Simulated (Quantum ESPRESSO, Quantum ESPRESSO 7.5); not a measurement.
# 1T-CaI2, 1 layer: vacuum convergence

Aim: how far one choice must go before the vacuum level and the energy of 1T-CaI2, 1 layer stand still, and what it costs.

Main program and level: Quantum ESPRESSO 7.5; plane-wave DFT, PBE, SG15 norm-conserving pseudopotentials.

## (1) Set-up

The cell holds 3 atoms: 2 I and 1 Ca. Its edges and angles: a = 4.550 Å, b = 4.550 Å, c = 27.224 Å, α = 90.0°, β = 90.0°, γ = 120.0°. It derives from CaI2. Vacuum lies along c.

As a file:

```cif
data_structure
_symmetry_space_group_name_H-M 'P 1'
_symmetry_Int_Tables_number 1
_cell_length_a 4.5500
_cell_length_b 4.5500
_cell_length_c 27.2236
_cell_angle_alpha 90.000
_cell_angle_beta 90.000
_cell_angle_gamma 120.000
_cell_volume 488.09
loop_
_atom_site_label
_atom_site_type_symbol
_atom_site_fract_x
_atom_site_fract_y
_atom_site_fract_z
_atom_site_occupancy
I1 I 0.66667 0.33333 0.44079 1
Ca2 Ca 0.00000 0.00000 0.50000 1
I3 I 0.33333 0.66667 0.55921 1
```

This sheet is a model structure: its symmetry is held, and its stability is not tested here.

## (2) SCF with pw.x: 24 Å of vacuum

The first run is the reference of the series.

c0.in reads:

```
&control
  prefix = 'c0'
  outdir = './out'
  pseudo_dir = './pseudo'
  calculation = 'scf'
  tprnfor = .true.
/
&system
  ibrav = 0
  nat = 3
  ntyp = 2
  ecutwfc = 60
  ecutrho = 240
  occupations = 'smearing'
  smearing = 'fd'
  degauss = 0.004
/
&electrons
  conv_thr = 1e-07
  mixing_beta = 0.4
  electron_maxstep = 120
  mixing_mode = 'local-TF'
/
ATOMIC_SPECIES
  I   126.9045  I_ONCV_PBE-1.2.upf
  Ca  40.0780  Ca_ONCV_PBE-1.2.upf
CELL_PARAMETERS angstrom
  4.55000000000000 0.00000000000000 0.00000000000000
  -2.27500000000000 3.94041558721920 0.00000000000000
  0.00000000000000 0.00000000000000 27.22359468089068
ATOMIC_POSITIONS crystal
  I   0.666666666667 0.333333333333 0.440794103081
  Ca  0.000000000000 0.000000000000 0.500000000000
  I   0.333333333333 0.666666666667 0.559205896919
K_POINTS automatic
  6 6 1 0 0 0
```

On the command line:

```bash
> OMP_NUM_THREADS=1 mpirun -n 4 pw.x -nk 2 -in c0.in > c0.out
```

What it wrote:

```text
Program PWSCF v.7.5 starts
[citation notice left out]

     Parallel version (MPI & OpenMP), running on       4 processor cores
     Number of MPI processes:                 4
     Threads/MPI process:                     1

     MPI processes distributed on     1 nodes
[...]
Current dimensions of program PWSCF are:
     Max number of different atomic species (ntypx) = 10
     Max number of k-points (npk) =  40000
     Max angular momentum in pseudopotentials (lmaxx) =  4
     Message from routine setup:
     using ibrav=0 with symmetry is DISCOURAGED, use correct ibrav instead

     K-points division:     npool     =       2
     R & G space division:  proc/nbgrp/npool/nimage =       2
     Subspace diagonalization in iterative solution of the eigenvalue problem:
     a serial algorithm will be used

     Parallelization info
     --------------------
     sticks:   dense  smooth     PW     G-vecs:    dense   smooth      PW
     Min         618     618    174               103379   103379   15552
     Max         619     619    175               103382   103382   15567
     Sum        1237    1237    349               206761   206761   31119

     Using Slab Decomposition

     bravais-lattice index     =            0
     lattice parameter (alat)  =       8.5983  a.u.
     unit-cell volume          =    3293.7869 (a.u.)^3
     number of atoms/cell      =            3
     number of atomic types    =            2
     number of electrons       =        44.00
     number of Kohn-Sham states=           26
     kinetic-energy cutoff     =      60.0000  Ry
     charge density cutoff     =     240.0000  Ry
     scf convergence threshold =      1.0E-07
     mixing beta               =       0.4000
     number of iterations used =            8  local-TF  mixing
     Exchange-correlation= PBE
                           (   1   4   3   4   0   0   0)

     celldm(1)=   8.598254  celldm(2)=   0.000000  celldm(3)=   0.000000
     celldm(4)=   0.000000  celldm(5)=   0.000000  celldm(6)=   0.000000

     crystal axes: (cart. coord. in units of alat)
               a(1) = (   1.000000   0.000000   0.000000 )
               a(2) = (  -0.500000   0.866025   0.000000 )
               a(3) = (   0.000000   0.000000   5.983208 )

     reciprocal axes: (cart. coord. in units 2 pi/alat)
               b(1) = (  1.000000  0.577350 -0.000000 )
               b(2) = (  0.000000  1.154701  0.000000 )
               b(3) = (  0.000000 -0.000000  0.167134 )

     PseudoPot. # 1 for I  read from file:
     ./pseudo/I_ONCV_PBE-1.2.upf
     Pseudo is Norm-conserving, Zval = 17.0
     Generated using ONCVPSP code by D. R. Hamann
     Using radial grid of  602 points,  6 beta functions with:
                l(1) =   0
                l(2) =   0
                l(3) =   1
                l(4) =   1
                l(5) =   2
                l(6) =   2

     PseudoPot. # 2 for Ca read from file:
     ./pseudo/Ca_ONCV_PBE-1.2.upf
     Pseudo is Norm-conserving, Zval = 10.0
     Generated using ONCVPSP code by D. R. Hamann
     Using radial grid of  602 points,  6 beta functions with:
                l(1) =   0
                l(2) =   0
                l(3) =   1
                l(4) =   1
                l(5) =   2
                l(6) =   2

     atomic species   valence    mass     pseudopotential
     I                17.00   126.90450     I ( 1.00)
     Ca               10.00    40.07800     Ca( 1.00)

     12 Sym. Ops., with inversion, found

   Cartesian axes

     site n.     atom                  positions (alat units)
         1        I      tau(   1) = (   0.5000000   0.2886751   2.6373626  )
         2        Ca     tau(   2) = (   0.0000000   0.0000000   2.9916038  )
         3        I      tau(   3) = (  -0.0000000   0.5773503   3.3458450  )

     number of k points=     7  Fermi-Dirac smearing, width (Ry)=  0.0040
                       cart. coord. in units 2pi/alat
        k(    1) = (   0.0000000   0.0000000   0.0000000), wk =   0.0555556
        k(    2) = (   0.0000000   0.1924501   0.0000000), wk =   0.3333333
        k(    3) = (   0.0000000   0.3849002   0.0000000), wk =   0.3333333
        k(    4) = (   0.0000000  -0.5773503   0.0000000), wk =   0.1666667
        k(    5) = (   0.1666667   0.2886751   0.0000000), wk =   0.3333333
        k(    6) = (   0.1666667   0.4811252   0.0000000), wk =   0.6666667
        k(    7) = (   0.3333333   0.5773503   0.0000000), wk =   0.1111111

     Dense  grid:   206761 G-vectors     FFT dimensions: (  45,  45, 256)

     Estimated max dynamical RAM per process >     147.28 MB

     Estimated total dynamical RAM >     538.65 MB

     Initial potential from superposition of free atoms

     starting charge      43.7471, renormalised to      44.0000

     negative rho (up, down):  5.838E-04 0.000E+00
     Starting wfcs are random

     total cpu time spent up to now is        0.9 secs

     per-process dynamical memory:    83.2 Mb

     Self-consistent Calculation

     iteration #  1     ecut=    60.00 Ry     beta= 0.40
     Davidson diagonalization with overlap
     ethr =  1.00E-02,  avg # of iterations = 14.1

     Threshold (ethr) on eigenvalues was too large:
     Diagonalizing with lowered threshold

     Davidson diagonalization with overlap
     ethr =  5.37E-05,  avg # of iterations = 14.6

     negative rho (up, down):  2.266E-04 0.000E+00

     total cpu time spent up to now is       12.0 secs

     total energy              =    -471.46731585 Ry
     estimated scf accuracy    <       0.01851531 Ry

     iteration #  2     ecut=    60.00 Ry     beta= 0.40
[...]
negative rho (up, down):  2.927E-04 0.000E+00

[...]
total energy              =    -471.46691318 Ry
     estimated scf accuracy    <       0.00965624 Ry

     iteration #  3     ecut=    60.00 Ry     beta= 0.40
[...]
negative rho (up, down):  1.805E-04 0.000E+00

[...]
total energy              =    -471.46833682 Ry
     estimated scf accuracy    <       0.00012592 Ry

     iteration #  4     ecut=    60.00 Ry     beta= 0.40
[...]
negative rho (up, down):  5.752E-05 0.000E+00

[...]
total energy              =    -471.46836927 Ry
     estimated scf accuracy    <       0.00010626 Ry

     iteration #  5     ecut=    60.00 Ry     beta= 0.40
[...]
negative rho (up, down):  1.301E-07 0.000E+00

[...]
total energy              =    -471.46838362 Ry
     estimated scf accuracy    <       0.00002722 Ry

     iteration #  6     ecut=    60.00 Ry     beta= 0.40
[...]
total energy              =    -471.46838733 Ry
     estimated scf accuracy    <       0.00000396 Ry

     iteration #  7     ecut=    60.00 Ry     beta= 0.40
[...]
total energy              =    -471.46838731 Ry
     estimated scf accuracy    <       0.00000151 Ry

     iteration #  8     ecut=    60.00 Ry     beta= 0.40
[...]
total energy              =    -471.46838781 Ry
     estimated scf accuracy    <       0.00000031 Ry

     iteration #  9     ecut=    60.00 Ry     beta= 0.40
[...]
total energy              =    -471.46838803 Ry
     estimated scf accuracy    <       0.00000016 Ry

     iteration # 10     ecut=    60.00 Ry     beta= 0.40
[...]
End of self-consistent calculation

          k = 0.0000 0.0000 0.0000 ( 25939 PWs)   bands (ev):

   -47.1098 -47.1098 -47.1097 -47.1097 -47.0844 -47.0844 -47.0840 -47.0840
   -47.0720 -47.0720 -43.3908 -24.4359 -24.3907 -24.3907 -15.1058 -14.6464
    -5.8074  -4.7998  -4.7998  -4.0804  -3.9565  -3.9565   0.6848   0.7515
     0.7515   1.5123

          k = 0.0000 0.1925 0.0000 ( 25919 PWs)   bands (ev):

   -47.1098 -47.1097 -47.1097 -47.1096 -47.0845 -47.0844 -47.0840 -47.0840
   -47.0720 -47.0719 -43.3903 -24.4330 -24.4013 -24.3926 -15.0196 -14.6440
    -5.7185  -5.1760  -4.8012  -4.4888  -4.1217  -3.9372   0.5377   1.0331
     1.2539   1.5197

          k = 0.0000 0.3849 0.0000 ( 25826 PWs)   bands (ev):

   -47.1099 -47.1097 -47.1096 -47.1095 -47.0845 -47.0845 -47.0841 -47.0839
   -47.0719 -47.0719 -43.3893 -24.4283 -24.4210 -24.3965 -14.8318 -14.6468
    -5.9006  -5.5773  -4.8351  -4.7850  -4.4324  -4.0986   0.2503   1.5009
     1.5249   1.9476

          k = 0.0000-0.5774 0.0000 ( 25780 PWs)   bands (ev):

   -47.1099 -47.1097 -47.1095 -47.1095 -47.0845 -47.0845 -47.0841 -47.0839
   -47.0719 -47.0719 -43.3888 -24.4341 -24.4226 -24.3985 -14.6911 -14.6904
    -6.2088  -5.6749  -4.7296  -4.6208  -4.5201  -4.4761   0.1335   1.4233
     1.6904   2.2455

          k = 0.1667 0.2887 0.0000 ( 25863 PWs)   bands (ev):

   -47.1098 -47.1097 -47.1096 -47.1096 -47.0845 -47.0844 -47.0841 -47.0840
   -47.0719 -47.0719 -43.3896 -24.4286 -24.4149 -24.3976 -14.8830 -14.6430
    -5.7189  -5.4691  -4.9723  -4.7944  -4.4062  -3.9939   0.7634   0.8516
     1.6313   1.7748

          k = 0.1667 0.4811 0.0000 ( 25825 PWs)   bands (ev):

   -47.1099 -47.1096 -47.1096 -47.1095 -47.0846 -47.0844 -47.0842 -47.0839
   -47.0719 -47.0719 -43.3888 -24.4281 -24.4229 -24.4042 -14.7265 -14.6553
    -6.0095  -5.6268  -5.1185  -4.6883  -4.6415  -4.2824   0.5786   1.2881
     1.5216   2.1121

[...]
the Fermi energy is    -1.9394 ev

!    total energy              =    -471.46838829 Ry
     estimated scf accuracy    <       0.00000005 Ry
     smearing contrib. (-TS)   =       0.00000000 Ry
     internal energy E=F+TS    =    -471.46838829 Ry

     The total energy is F=E-TS. E is the sum of the following terms:
     one-electron contribution =   -2381.14491792 Ry
     hartree contribution      =    1175.34118158 Ry
     xc contribution           =     -49.66460505 Ry
     ewald contribution        =     783.99995311 Ry

     convergence has been achieved in  10 iterations

     Forces acting on atoms (cartesian axes, Ry/au):

     atom    1 type  1   force =     0.00000000   -0.00000000   -0.02058822
     atom    2 type  2   force =     0.00000000    0.00000000    0.00000000
     atom    3 type  1   force =     0.00000000   -0.00000000    0.02058822

     Total force =     0.029116     Total SCF correction =     0.001066

[...]
=------------------------------------------------------------------------------=
   JOB DONE.
=------------------------------------------------------------------------------=
```

Wall time 36 s (4 MPI ranks of Arm Neoverse V2, shared host); peak memory 0.63 GiB.

Read from the output:

```
free energy                          : -6414.6542 eV
Fermi energy                         : -1.939 eV
valence top, on the run's zero       : -3.937 eV
conduction bottom, on the run's zero : 0.1335 eV
gap by band count                    : 4.071 eV
```

The program's own clock; routines nest. Time by routine:

```tsv
routine	wall time (s)	calls
PWSCF	34.89	1
electrons	33.81	1
c_bands	24.42	11
cegterg	23.32	44
h_psi	19.83	274
fftw	18.79	8626
vloc_psi	17.67	274
mix_rho	5.58	11
ffts	3.34	1118
sum_band	3.04	11
calbec	1.13	290
add_vuspsi	1.06	274
h_psi:calbec	1.02	274
init_run	0.86	1
```

The run needed 10 iterations to bring the estimated error under 1e-07 Ry; the largest force on any atom, held or free, is 0.53 eV/Å.

## (3) Potential by pp.x

plot_num = 11 writes the bare and Hartree potential. It leaves out exchange and correlation, which fade slowly, so it flattens close to the surface.

c0.pot.in reads:

```
&inputpp
  prefix = 'c0'
  outdir = './out'
  filplot = 'c0.pot.dat'
  plot_num = 11
/
```

On the command line:

```bash
> OMP_NUM_THREADS=1 mpirun -n 4 pp.x -in c0.pot.in > c0.pot.out
```

What it wrote:

```text
[banner, memory and clock lines left out]
Program POST-PROC v.7.5 starts

          URL

     ./out/c0.save/

     IMPORTANT: XC functional enforced from input :
     Exchange-correlation= PBE
                           (   1   4   3   4   0   0   0)
     Any further DFT definition will be discarded
     Please, verify this is what you really want

     Calling punch_plot, plot_num =  11
     Writing data to file  c0.pot.dat
     Message from routine chdens:
     namelist plot not found or invalid, exiting
```

Run time: 0.89 s. Hardware: 4 MPI ranks; peak memory 0.08 GiB.

This step gave:

| Property | Result |
| --- | --- |
| potential in the middle of the vacuum, over the valence top | 6.760 eV |

Electrostatic potential energy of an electron; zero at the highest filled level of the SCF mesh. The potential energy, planar mean by z:

z (Å), potential energy, planar mean (eV) and a bar from the least value:
```
        0       6.76 ##############################
        1       6.76 ##############################
        2       6.76 ##############################
        3       6.76 ##############################
        4       6.76 ##############################
        5       6.76 ##############################
        6       6.76 ##############################
        7       6.76 ##############################
        8       6.76 ##############################
        9       6.75 ##############################
       10       6.64 ##############################
       11       4.34 #########################
       12      -8.83 
       13      -0.92 ###############
       14      -1.53 ##############
       15      -7.57 ##
       16       2.40 ######################
       17       6.52 ##############################
       18       6.75 ##############################
       19       6.76 ##############################
       20       6.76 ##############################
       21       6.76 ##############################
       22       6.76 ##############################
       23       6.76 ##############################
       24       6.76 ##############################
       25       6.76 ##############################
       26       6.76 ##############################
       27       6.76 ##############################
```

Inside the slab this potential holds the local part of the pseudopotentials, which can be repulsive at the nuclei; only its value in the vacuum has a meaning of its own.

## (4) Ground state: 18 Å of vacuum

c2.in is the input of step 2 with these lines changed:

```diff
@@ -1,3 +1,3 @@
 &control
-  prefix = 'c0'
+  prefix = 'c2'
   outdir = './out'
@@ -29,7 +29,7 @@
   -2.27500000000000 3.94041558721920 0.00000000000000
-  0.00000000000000 0.00000000000000 27.22359468089068
+  0.00000000000000 0.00000000000000 21.22359468089068
 ATOMIC_POSITIONS crystal
-  I   0.666666666667 0.333333333333 0.440794103081
+  I   0.666666666667 0.333333333333 0.424056345559
   Ca  0.000000000000 0.000000000000 0.500000000000
-  I   0.333333333333 0.666666666667 0.559205896919
+  I   0.333333333333 0.666666666667 0.575943654441
 K_POINTS automatic
```

On the command line:

```bash
> OMP_NUM_THREADS=1 mpirun -n 4 pw.x -nk 2 -in c2.in > c2.out
```

What it wrote:

```text
[banner, memory and clock lines left out]
Program PWSCF v.7.5 starts
[...]
Message from routine setup:
[...]
number of electrons       =        44.00
     number of Kohn-Sham states=           26
     kinetic-energy cutoff     =      60.0000  Ry
     charge density cutoff     =     240.0000  Ry
[...]
number of k points=     7  Fermi-Dirac smearing, width (Ry)=  0.0040
[...]
Dense  grid:   161189 G-vectors     FFT dimensions: (  45,  45, 200)
[...]
negative rho (up, down):  5.241E-04 0.000E+00
     Starting wfcs are random
[...]
negative rho (up, down):  2.046E-04 0.000E+00
[...]
estimated scf accuracy    <       0.01845072 Ry
[...]
negative rho (up, down):  2.519E-04 0.000E+00
[...]
estimated scf accuracy    <       0.00963356 Ry
[...]
negative rho (up, down):  1.185E-04 0.000E+00
[...]
estimated scf accuracy    <       0.00013810 Ry
[...]
estimated scf accuracy    <       0.00011328 Ry
[...]
estimated scf accuracy    <       0.00002589 Ry
[...]
estimated scf accuracy    <       0.00000298 Ry
[...]
estimated scf accuracy    <       0.00000135 Ry
[...]
estimated scf accuracy    <       0.00000038 Ry
[...]
the Fermi energy is    -1.1413 ev
!    total energy              =    -471.46838631 Ry
     estimated scf accuracy    <       0.00000007 Ry
     smearing contrib. (-TS)   =       0.00000000 Ry
     internal energy E=F+TS    =    -471.46838631 Ry
[...]
one-electron contribution =   -1695.60090811 Ry
     hartree contribution      =     833.85985520 Ry
     xc contribution           =     -49.66461664 Ry
     ewald contribution        =     439.93728323 Ry
     convergence has been achieved in   9 iterations
[...]
Total force =     0.029151     Total SCF correction =     0.000996
[...]
```

It took 26 s on 4 MPI ranks; peak memory 0.52 GiB; 1.7 min of CPU time.

Read from the output:

```
Fermi energy                         : -1.141 eV
valence top, on the run's zero       : -3.139 eV
conduction bottom, on the run's zero : 0.9315 eV
```

The program's own clock; routines nest. Time by routine:

```tsv
routine	wall time (s)	calls
PWSCF	25.23	1
electrons	24.36	1
c_bands	17.88	10
cegterg	17.09	40
h_psi	14.48	269
fftw	13.71	8088
vloc_psi	12.89	269
mix_rho	3.82	10
ffts	2.3	994
sum_band	2.11	10
calbec	0.84	285
add_vuspsi	0.78	269
h_psi:calbec	0.76	269
init_run	0.69	1
```

## (5) Potential by pp.x

c2.pot.in reads:

```
&inputpp
  prefix = 'c2'
  outdir = './out'
  filplot = 'c2.pot.dat'
  plot_num = 11
/
```

On the command line:

```bash
> OMP_NUM_THREADS=1 mpirun -n 4 pp.x -in c2.pot.in > c2.pot.out
```

Run time: 0.83 s. Hardware: 4 MPI ranks; peak memory 0.13 GiB; 2.9 s of CPU time.

Counted from each run's own zero (the valence top), the vacuum level differs from the first run's by -0 meV.

(Continued in part 2 of 2.)

[Logs are printed without paths, hosts, clocks, repeated set-up lines and the standing remarks that a program may print on its own settings, such as how far it seeks lower states.]

[Hosts, paths, dates, database ids (printed as entryN), source tags and the programs' standing remarks are cut or masked in the printed files.]

[Maps of the electrostatic potential energy from the unnamed code leave out the sawtooth potential of an applied field or a dipole correction, so their vacuum need not be flat; planar profiles and work functions include it.]
